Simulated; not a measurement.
Records of electronic-structure calculations.

```
Phonon-limited resistivity of Ni(111) film of 2 layers
1.0
     2.42542    0.00000    0.00000
    -1.21271    2.10047    0.00000
     0.00000    0.00000   27.86455
Ni
2
Direct
  0.00000 0.00000 0.19775
  0.33333 0.66667 0.26995
# method: DFT PBE, scalar-relativistic, plane waves, PAW
# program: unnamed code
# settings of one run: cutoff 420 eV, 12×12×1 k-mesh, Gaussian occupations, smearing width 0.15 eV, collinear spin, 24×24×1 scattering mesh, 3×3×1 q-mesh, starting moments 0.84 0.84 μB
# cost: 7 runs, 14 min in all on 4 threads of Arm Neoverse V1, shared host (the runs of this entry)
# notes: The run is spin-polarised, with a total moment of 1.28 μB a cell (absolute 1.48). Values taken over the cell’s volume include its vacuum. The program’s warnings: eigensolver not converged and symmetry narrowed by fft grid. The structure is a hand-built model. In the run quoted no mode is imaginary at the wavevectors of the 3×3×1 mesh; wavevectors off that mesh are interpolated. Only scattering by harmonic phonons counts; impurities, grain boundaries, magnons and spin disorder and thermal expansion are left out. The magnetic order is the one started from and need not be the ground state. [rest of the remark cut]
# run: PBE, q 3×3×1, k 12×12×1, scattering 24×24×1
# coupling constant λ: spin up: 0.0860; spin down: 0.467
# log mean phonon energy ħω_log: spin up: 12.4 meV; spin down: 17.4 meV
# states at the Fermi level: spin up: 0.371 states/eV/spin/cell; spin down: 2.77 states/eV/spin/cell
# sheet resistance at 300 K: 47.5 Ω per square
# change between its two finest scattering meshes: λ 23 %, resistivity at 300 K 3 %
# time of that run: 5.2 min
```

[Logs are printed without paths, hosts, clocks, repeated set-up lines and the standing remarks that a program may print on its own settings, such as how far it seeks lower states.]

[Hosts, paths, dates, database ids (printed as entryN), source tags and the programs' standing remarks are cut or masked in the printed files.]
